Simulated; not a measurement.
# What Rb3Sb (model cell, started as anti-ReO3 type) distorts into, part 2 of 3

Aim: this structure of Rb3Sb (model cell, started as anti-ReO3 type) is to be tested for unstable modes, and one is followed downhill.

DFT PBEsol, scalar-relativistic, plane waves, PAW; PAW set soft_1.

So far, highest frequency on the path or at a solved wavevector (cm⁻¹): step 2 (the dispersion) 104. Also lowest frequency on the path (cm⁻¹): step 2 -12.0.

The structure was built from a prototype and need not be the compound's stable phase.

### 4. The mode frozen in, largest atomic shift 0.6 Å

The atoms are moved along the unstable eigenvector, the largest shift by 0.6 Å, with the cell fixed.

The input, input.yaml:

```yaml
crystal:
  lattice:
    - [7.1098510963, 7.1098510963, 0.0]
    - [7.1098510963, 0.0, 7.1098510963]
    - [7.1098510963, 0.0, -7.1098510963]
  atoms:
    - { symbol: Sb, position: [0.0, 0.0, 0.0] }
    - { symbol: Sb, position: [0.0, 0.5, 0.5] }
    - { symbol: Rb, position: [0.0, 0.220163646, 0.279836354] }
    - { symbol: Rb, position: [0.0, 0.779836354, 0.720163646] }
    - { symbol: Rb, position: [0.5, 0.779836354, 0.720163646] }
    - { symbol: Rb, position: [0.5, 0.220163646, 0.279836354] }
    - { symbol: Rb, position: [-0.059672708, 0.309672708, 0.809672708] }
    - { symbol: Rb, position: [0.059672708, 0.690327292, 0.190327292] }
kpoints:
  mp_grid: { grid: [6, 6, 6] }
hamiltonian:
  xc: pbesol
  pseudopotentials: { kind: paw, paw: { folder: soft_1 }, xc_functional: pbe }
scf:
  occupations: { method: methfessel_paxton, width: 0.2 }
output:
  forces: true
  stress: true
  eigenvalues: true
```

The run is started by

```console
$ dft run input.yaml --threads 4 --pin off --max-ram 10240MiB --backend cpu --events-out ev --progress --plain --runs-dir out
```

Numbers of over 12 decimals in the logs are rounded to 6 here.

Log:

```text
[...]
Crystal: 8 atoms, lattice volume = 718.806 Å³
Basis set: ecut = 420 eV, 14163 PW (Γ), exchange–correlation on 144×144×144 points (8 copies of the dense FFT grid, shifted against one another)
Bands: 51, of which v1, the nominal top of the filled ones, is band 42 counted from 1 (41 counted from 0)
Symmetry: 8 space group operations
[...]
k-points: 46 of 216
[...]
k-point 0: bands = [... 38 lower, 0.5513, 1.1457, 1.3249, 1.3531, 1.3536, 2.9112, 3.0938, 3.1312, ... 5 higher]
  k-point 1: bands = [... 38 lower, 0.5878, 1.0259, 1.2596, 1.2778, 1.5264, 2.7091, 3.1527, 3.1530, ... 5 higher]
  k-point 2: bands = [... 38 lower, 0.7071, 0.8881, 1.0801, 1.0967, 1.8387, 2.4733, 3.2118, 3.2138, ... 5 higher]
  k-point 45: bands = [... 38 lower, 0.6757, 1.0333, 1.2822, 1.2980, 2.2880, 2.4396, 2.4414, 2.7297, ... 5 higher]
[key lines of the parts left out:]
SCF converged after 8 iterations
Free energy (F): -32119.950924 eV
Fermi energy:    1.426303 eV
P = ⅓ Tr σ = -0.1849 GPa (-1.849 kbar)
```

Wall time 33 s (4 threads of Arm Neoverse V1, shared host); peak memory 1.9 GiB; 2.2 min of CPU time.

Numbers from this step:

| Item | Value |
| --- | --- |
| pressure | -0.1849 GPa |
| energy from the undistorted cell | -1.901 meV/atom |

The energy, extrapolated to zero smearing, is -1.90 meV/atom against the undistorted cell.

The run ends at a pressure of -0.18 GPa, with forces up to 0.0037 eV/Å.

### 5. Energy along the mode, all amplitudes (two of the runs are shown above)

An imaginary frequency means negative curvature, so the energy should fall and then rise again as anharmonic terms take over.

This step gave:

```yaml
depth_at_the_lowest_point_sampled: 1.901 meV/atom
largest_atomic_shift_at_that_point: 0.6 Å
```

Energy from the parent against largest atomic shift:

| largest atomic shift (Å) | energy from the parent (meV/atom) |
| --- | --- |
| 0.000 | 0 |
| 0.040 | -0.018 |
| 0.080 | -0.07 |
| 0.140 | -0.211 |
| 0.220 | -0.498 |
| 0.320 | -0.962 |
| 0.450 | -1.57 |
| 0.600 | -1.90 |

Displacement at unit largest shift by atom:

```csv
atom,x (Å),y (Å),z (Å),size
Sb1,0.000,0.000,0.000,0.000
Sb2,0.000,0.000,0.000,0.000
Rb3,0.000,0.000,-0.707,0.707
Rb4,0.000,0.000,0.707,0.707
Rb5,0.000,0.000,0.707,0.707
Rb6,0.000,0.000,-0.707,0.707
Rb7,0.707,-0.707,0.000,1.000
Rb8,-0.707,0.707,0.000,1.000
```

The lowest of the steps tried is the last one, at 0.6 Å, 1.90 meV/atom below the parent; the bottom of the well need not coincide with a step.

### 6. Relaxation from the frozen mode

Starting from the lowest point found, all atoms and the cell are let go, so that strain and other modes of the same symmetry can join in.

input.yaml, as its differences from that of step 4:

```diff
@@ -25 +25,6 @@
   eigenvalues: true
+relax:
+  adjacent_minimum: "off"
+  f_tol: 0.002
+  max_steps: 120
+  cell: { stress_tol: 0.03 }
```

Log:

```text
[...]
Crystal: 8 atoms, lattice volume = 718.806 Å³
Basis set: ecut = 420 eV, 14163 PW (Γ), exchange–correlation on 144×144×144 points (8 copies of the dense FFT grid, shifted against one another)
Bands: 51, of which v1, the nominal top of the filled ones, is band 42 counted from 1 (41 counted from 0)
Symmetry: 8 space group operations
[...]
k-points: 46 of 216
[...]
SCF iter   1: F=—  HF=-32121.918194 eV  |F-HF|=—  |Δ(HF+E_count)|=         —  Δρ=1.90e-2  dr2=4.74e0  ethr=3.10e-3  ⟨swp⟩=9.6  Hψ=10946  notcnv=0
[...]
SCF iter   8: F=-32119.950924 eV  HF=-32119.950924 eV  |F-HF|=2.34e-8  |Δ(HF+E_count)|=   2.65e-7  S|Δr|=    0.00e0  Δρ=1.40e-6  dr2=2.68e-8  ethr=1.19e-10  ⟨swp⟩=16.1  Hψ=14838  notcnv=0
SCF 1 converged in 8 iterations: F = -32119.950924 eV  dr2 = 2.68e-8
[...]
relax step   1: F+E_penalty+E_count = -32119.95092401 eV  Δ(F+E_penalty+E_count) = +0.000e0 eV  max|allowed force component| = 2.592e-3 eV/Å  Δτ_max = 0.0000 Å  P = -0.185 GPa  Ω = 718.806 Å³  (8 SCF iters, dr2 threshold 1.00e-7 eV, accepted)
Crystal: 8 atoms, lattice volume = 711.285 Å³
Basis set: ecut = 420 eV, 13843 PW (Γ), exchange–correlation on 144×144×144 points (8 copies of the dense FFT grid, shifted against one another)
[...]
SCF iter   5: F=-32119.959361 eV  HF=-32119.959361 eV  |F-HF|=3.64e-10  |Δ(HF+E_count)|=   3.35e-8  S|Δr|=    0.00e0  Δρ=2.06e-6  dr2=3.43e-8  ethr=1.83e-10  ⟨swp⟩=10.1  Hψ=12922  notcnv=0
SCF 2 converged in 5 iterations: F = -32119.959361 eV  dr2 = 3.43e-8
relax step   2: F+E_penalty+E_count = -32119.95936084 eV  Δ(F+E_penalty+E_count) = -8.437e-3 eV  max|allowed force component| = 5.228e-3 eV/Å  Δτ_max = 0.0167 Å  P = -0.138 GPa  Ω = 711.285 Å³  energy of the carried Pulay correction = +6.677e-5 eV  (5 SCF iters, dr2 threshold 1.54e-7 eV, accepted)
Crystal: 8 atoms, lattice volume = 676.342 Å³
Basis set: ecut = 420 eV, 13279 PW (Γ), exchange–correlation on 144×144×144 points (8 copies of the dense FFT grid, shifted against one another)
[...]
SCF iter   7: F=-32119.987477 eV  HF=-32119.987477 eV  |F-HF|=7.41e-9  |Δ(HF+E_count)|=   1.27e-7  S|Δr|=    0.00e0  Δρ=1.12e-6  dr2=1.07e-8  ethr=1.07e-10  ⟨swp⟩=11.0  Hψ=13025  notcnv=0
SCF 3 converged in 7 iterations: F = -32119.987477 eV  dr2 = 1.07e-8
[...]
relax step   3: F+E_penalty+E_count = -32119.98747678 eV  Δ(F+E_penalty+E_count) = -2.812e-2 eV  max|allowed force component| = 2.077e-2 eV/Å  Δτ_max = 0.1994 Å  P = +0.017 GPa  Ω = 676.342 Å³  energy of the carried Pulay correction = +3.864e-4 eV  (7 SCF iters, dr2 threshold 8.95e-8 eV, accepted)
[... from here on, the SCF cycles and remarks between the steps are left out ...]
relax step   4: F+E_penalty+E_count = -32120.00567876 eV  Δ(F+E_penalty+E_count) = -1.820e-2 eV  max|allowed force component| = 1.508e-2 eV/Å  Δτ_max = 0.1950 Å  P = -0.010 GPa  Ω = 660.887 Å³  energy of the carried Pulay correction = +5.330e-4 eV  (7 SCF iters, dr2 threshold 2.70e-8 eV, accepted)
relax step   5: F+E_penalty+E_count = -32120.01989260 eV  Δ(F+E_penalty+E_count) = -1.421e-2 eV  max|allowed force component| = 9.219e-3 eV/Å  Δτ_max = 0.1950 Å  P = -0.045 GPa  Ω = 641.633 Å³  energy of the carried Pulay correction = +7.203e-4 eV  (8 SCF iters, dr2 threshold 1.42e-8 eV, accepted)
relax step   6: F+E_penalty+E_count = -32120.02396110 eV  Δ(F+E_penalty+E_count) = -4.069e-3 eV  max|allowed force component| = 2.461e-2 eV/Å  Δτ_max = 0.1974 Å  P = -0.025 GPa  Ω = 623.661 Å³  energy of the carried Pulay correction = +9.000e-4 eV  (7 SCF iters, dr2 threshold 1.96e-8 eV, accepted)
relax step   7: F+E_penalty+E_count = -32120.02685361 eV  Δ(F+E_penalty+E_count) = -2.893e-3 eV  max|allowed force component| = 1.186e-2 eV/Å  Δτ_max = 0.0699 Å  P = +0.002 GPa  Ω = 613.823 Å³  energy of the carried Pulay correction = +1.000e-3 eV  (7 SCF iters, dr2 threshold 3.78e-8 eV, accepted)
relax step   8: F+E_penalty+E_count = -32120.02834671 eV  Δ(F+E_penalty+E_count) = -1.493e-3 eV  max|allowed force component| = 5.915e-3 eV/Å  Δτ_max = 0.0446 Å  P = +0.027 GPa  Ω = 617.281 Å³  energy of the carried Pulay correction = +9.649e-4 eV  (7 SCF iters, dr2 threshold 8.80e-9 eV, accepted)
relax step   9: F+E_penalty+E_count = -32120.02961966 eV  Δ(F+E_penalty+E_count) = -1.273e-3 eV  max|allowed force component| = 4.731e-3 eV/Å  Δτ_max = 0.0136 Å  P = +0.030 GPa  Ω = 616.602 Å³  energy of the carried Pulay correction = +9.719e-4 eV  (6 SCF iters, dr2 threshold 7.42e-9 eV, accepted)
relax step  10: F+E_penalty+E_count = -32120.03096599 eV  Δ(F+E_penalty+E_count) = -1.346e-3 eV  max|allowed force component| = 4.728e-3 eV/Å  Δτ_max = 0.0334 Å  P = +0.014 GPa  Ω = 615.086 Å³  energy of the carried Pulay correction = +9.874e-4 eV  (7 SCF iters, dr2 threshold 6.38e-9 eV, accepted)
relax step  11: F+E_penalty+E_count = -32120.03106562 eV  Δ(F+E_penalty+E_count) = -9.962e-5 eV  max|allowed force component| = 1.359e-3 eV/Å  Δτ_max = 0.0075 Å  P = +0.003 GPa  Ω = 614.972 Å³  energy of the carried Pulay correction = +9.886e-4 eV  (6 SCF iters, dr2 threshold 1.40e-9 eV, accepted)
Basis set: ecut = 420 eV, 11981 PW (Γ), exchange–correlation on 144×128×128 points (8 copies of the dense FFT grid, shifted against one another)
[...]
SCF iter   5: F=-32120.030316 eV  HF=-32120.030316 eV  |F-HF|=3.64e-12  |Δ(HF+E_count)|=  1.60e-10  S|Δr|=    0.00e0  Δρ=6.43e-8  dr2=2.54e-11  ethr=1.00e-12  ⟨swp⟩=7.6  Hψ=15200  notcnv=0
SCF 12 converged in 5 iterations: F = -32120.030316 eV  dr2 = 2.54e-11
relax step  12: F+E_penalty+E_count = -32120.03031637 eV  Δ(F+E_penalty+E_count) = +7.492e-4 eV  max|allowed force component| = 1.345e-3 eV/Å  Δτ_max = 0.0000 Å  P = +0.003 GPa  Ω = 614.972 Å³  stress off target by 3.68e-3 GPa  SCF on the basis re-selected at this cell (its energy is not comparable with the rows above)  (5 SCF iters)
basis re-selected at this cell: Δ(F+E_penalty+E_count) = +7.492e-4 eV, ΔP = -0.001 GPa vs the last step (what re-selecting the basis moved, of the pressure what is left beyond the Pulay correction that the steps carried, after the strain that the cell walked since its last selection, with what the two solves' SCF thresholds leave and, on support functions, any second-order correction that the steps lacked; it is no measure of the basis error at this ecutwfc). The dense FFT grid was sized anew with the basis: this SCF ran on 72×64×64 points, the steps before it on 72×72×72, so part of this shift can come from that change (see relax.cell in the input reference). [rest of the remark cut]
SCF converged after 5 iterations
[...]
Free energy (F): -32120.030316 eV
[...]
Internal energy: -32120.053261 eV  (E = F + TS)
E sigma→0 (E₀):  -32120.036053 eV
Entropy (-TS):   0.022945 eV (2.868 meV/atom)
Fermi energy:    2.004389 eV
[...]
--- Forces (eV/Å), atoms counted from 1 ---
  atom   1  Sb     0.00000000     0.00000000     0.00000000
  atom   2  Sb     0.00000000     0.00000000    -0.00000000
  atom   3  Rb    -0.00000000    -0.00000000    -0.00134546
  atom   4  Rb    -0.00000000     0.00000000     0.00134546
  atom   5  Rb     0.00000000    -0.00000000     0.00134546
  atom   6  Rb     0.00000000     0.00000000    -0.00134546
  atom   7  Rb     0.00004234    -0.00004234     0.00000000
  atom   8  Rb    -0.00004234     0.00004234    -0.00000000
  max |Σ_I F_I| component: 3.47e-18 eV/Å
--- Stress (GPa, compression-positive) ---
        0.002516       0.000071      -0.000000
        0.000071       0.002516       0.000000
       -0.000000       0.000000       0.003679
  P = ⅓ Tr σ = 0.0029 GPa (0.029 kbar)
--- Band table (eV; the first three rows and the last of 46) ---
  k-point 0: bands = [... 38 lower, 1.2211, 1.6062, 1.8523, 1.8926, 1.9083, 3.3961, 3.5667, 3.7035, ... 5 higher]
  k-point 1: bands = [... 38 lower, 1.2320, 1.5393, 1.7946, 1.8314, 2.0759, 3.2060, 3.6059, 3.7674, ... 5 higher]
  k-point 2: bands = [... 38 lower, 1.2739, 1.4855, 1.6293, 1.6514, 2.4504, 3.0316, 3.7017, 3.8864, ... 5 higher]
  k-point 45: bands = [... 38 lower, 1.2517, 1.5979, 1.8627, 1.8824, 2.9058, 2.9850, 3.0006, 3.4734, ... 5 higher]
--- Relaxed structure (11 steps of the walk, 11 accepted, 1 SCFs on fresh bases) ---
  F+E_penalty+E_count = -32120.03031637 eV   max|allowed force component| = 1.345e-3 eV/Å   (the final SCF, on the basis selected at the relaxed cell)
  cell:  # Å, volume = 614.9724 Å³
    - [7.169740, 7.169740, 0.0]
    - [6.824118, 0.345622, 6.619848]
    - [6.824118, 0.345622, -6.619848]
  atoms:
    - { symbol: Sb, position: [0, 0, -1.1436971300106396e-19] }
    - { symbol: Sb, position: [6.938893903907228e-18, 0.5, 0.5] }
    - { symbol: Rb, position: [3.469446951953614e-18, 0.182569, 0.317431] }
    - { symbol: Rb, position: [0.0, 0.817431, 0.682569] }
    - { symbol: Rb, position: [0.500000, 0.817431, 0.682569] }
    - { symbol: Rb, position: [0.500000, 0.182569, 0.317431] }
    - { symbol: Rb, position: [-0.143051, 0.393051, 0.893051] }
    - { symbol: Rb, position: [0.143051, 0.606949, 0.106949] }
```

Run time: 6.3 min. Hardware: 4 threads; peak memory 2 GiB; 25 min of CPU time.

The steps of the relaxation:

```
step  energy less that of the first step (eV)  largest force component (eV/Å)  pressure (GPa)  volume (Å³)
   1                                   0.0000                          0.0026           -0.18       718.81
   2                                  -0.0084                          0.0052           -0.14       711.28
   3                                  -0.0366                          0.0208            0.02       676.34
   4                                  -0.0548                          0.0151           -0.01       660.89
   5                                  -0.0690                          0.0092           -0.04       641.63
   6                                  -0.0730                          0.0246           -0.03       623.66
   7                                  -0.0759                          0.0119            0.00       613.82
   8                                  -0.0774                          0.0059            0.03       617.28
   9                                  -0.0787                          0.0047            0.03       616.60
  10                                  -0.0800                          0.0047            0.01       615.09
  11                                  -0.0801                          0.0014            0.00       614.97
 12*                                  -0.0794                          0.0013            0.00       614.97
```

Relaxation steps marked * repeat the geometry before them on a plane-wave basis chosen anew for their cell, so energy and pressure can jump there.

The run keeps the 8 symmetry operations that it works with, so distortions that break them were not tested.

```csv
"conventional cell, symmetrised",before,after,change
a (Å),10.055,10.140,+0.8 %
b (Å),14.220,13.240,-6.9 %
c (Å),10.055,9.162,-8.9 %
volume (Å³/atom),89.85,76.87,-14.4 %
```

The atoms that moved most (Å, as changes of fractional coordinates times the final cell):

```csv
atom,dx,dy,dz,length
Rb7,0.540,-0.540,0.000,0.764
Rb8,-0.540,0.540,0.000,0.764
Rb4,0.000,0.000,0.498,0.498
Rb3,0.000,0.000,-0.498,0.498
Rb6,0.000,0.000,-0.498,0.498
Rb5,0.000,0.000,0.498,0.498
```

This step gave:

| Item | Value |
| --- | --- |
| pressure | 0.002904 GPa |
| volume per atom | 76.87 Å³ |

The distorted start has space group Imma; the relaxation ends in Imma.

### 7. The new phase in its own primitive cell

The relaxed structure is symmetrised, reduced to its primitive cell and relaxed tightly, as its phonons need.

input.yaml, the sections that differ from step 6:

```yaml
crystal:
  lattice:
    - [-5.0697717229, 6.6198477675, 4.5809883965]
    - [5.0697717229, -6.6198477675, 4.5809883965]
    - [5.0697717229, 6.6198477675, -4.5809883965]
  atoms:
    - { symbol: Sb, position: [0.0, 0.0, 0.0] }
    - { symbol: Sb, position: [0.5, 0.0, 0.5] }
    - { symbol: Rb, position: [0.3174307174, 0.0, 0.8174307174] }
    - { symbol: Rb, position: [0.6825692826, 0.0, 0.1825692826] }
    - { symbol: Rb, position: [0.6825692826, 0.5, 0.6825692826] }
    - { symbol: Rb, position: [0.3174307174, 0.5, 0.3174307174] }
    - { symbol: Rb, position: [0.893050636, 0.143050636, 0.75] }
    - { symbol: Rb, position: [0.106949364, 0.856949364, 0.25] }
relax:
  adjacent_minimum: "off"
  f_tol: 0.001
  max_steps: 60
  cell: { stress_tol: 0.01 }
# kpoints, hamiltonian, scf, output: as in step 6
```

Log:

```text
[...]
Crystal: 8 atoms, lattice volume = 614.972 Å³
Basis set: ecut = 420 eV, 11981 PW (Γ), exchange–correlation on 128×128×128 points (8 copies of the dense FFT grid, shifted against one another)
Bands: 51, of which v1, the nominal top of the filled ones, is band 42 counted from 1 (41 counted from 0)
Symmetry: 8 space group operations
[...]
k-points: 46 of 216
[...]
- [5.069670, 6.620251, -4.580964]
  atoms:
    - { symbol: Sb, position: [0, 0, 0] }
    - { symbol: Sb, position: [0.500000, 0, 0.500000] }
    - { symbol: Rb, position: [0.317515, 5.551115123125783e-17, 0.817515] }
    - { symbol: Rb, position: [0.682485, 0.0, 0.182485] }
    - { symbol: Rb, position: [0.682485, 0.5, 0.682485] }
    - { symbol: Rb, position: [0.317515, 0.5, 0.317515] }
    - { symbol: Rb, position: [0.893028, 0.143028, 0.750000] }
    - { symbol: Rb, position: [0.106972, 0.856972, 0.25] }
[key lines of the parts left out:]
SCF converged after 9 iterations
Free energy (F): -32120.030321 eV
Fermi energy:    2.004057 eV
P = ⅓ Tr σ = 0.0017 GPa (0.017 kbar)
```

It took 81 s on 4 threads; peak memory 1.7 GiB.

Little changed from the start: no atom moved by 0.005 Å and no cell edge by 0.1 %.

This step gave:

```
pressure : 0.001667 GPa
```

The largest force component left is 0.56 meV/Å and the pressure is 0.002 GPa, within the tolerances set. The cell now holds 76.87 Å³/atom.

[end of part 2 of 3]

[Logs are printed without paths, hosts, clocks, repeated set-up lines and the standing remarks that a program may print on its own settings, such as how far it seeks lower states.]

[Hosts, paths, dates, database ids (printed as entryN), source tags and the programs' standing remarks are cut or masked in the printed files.]
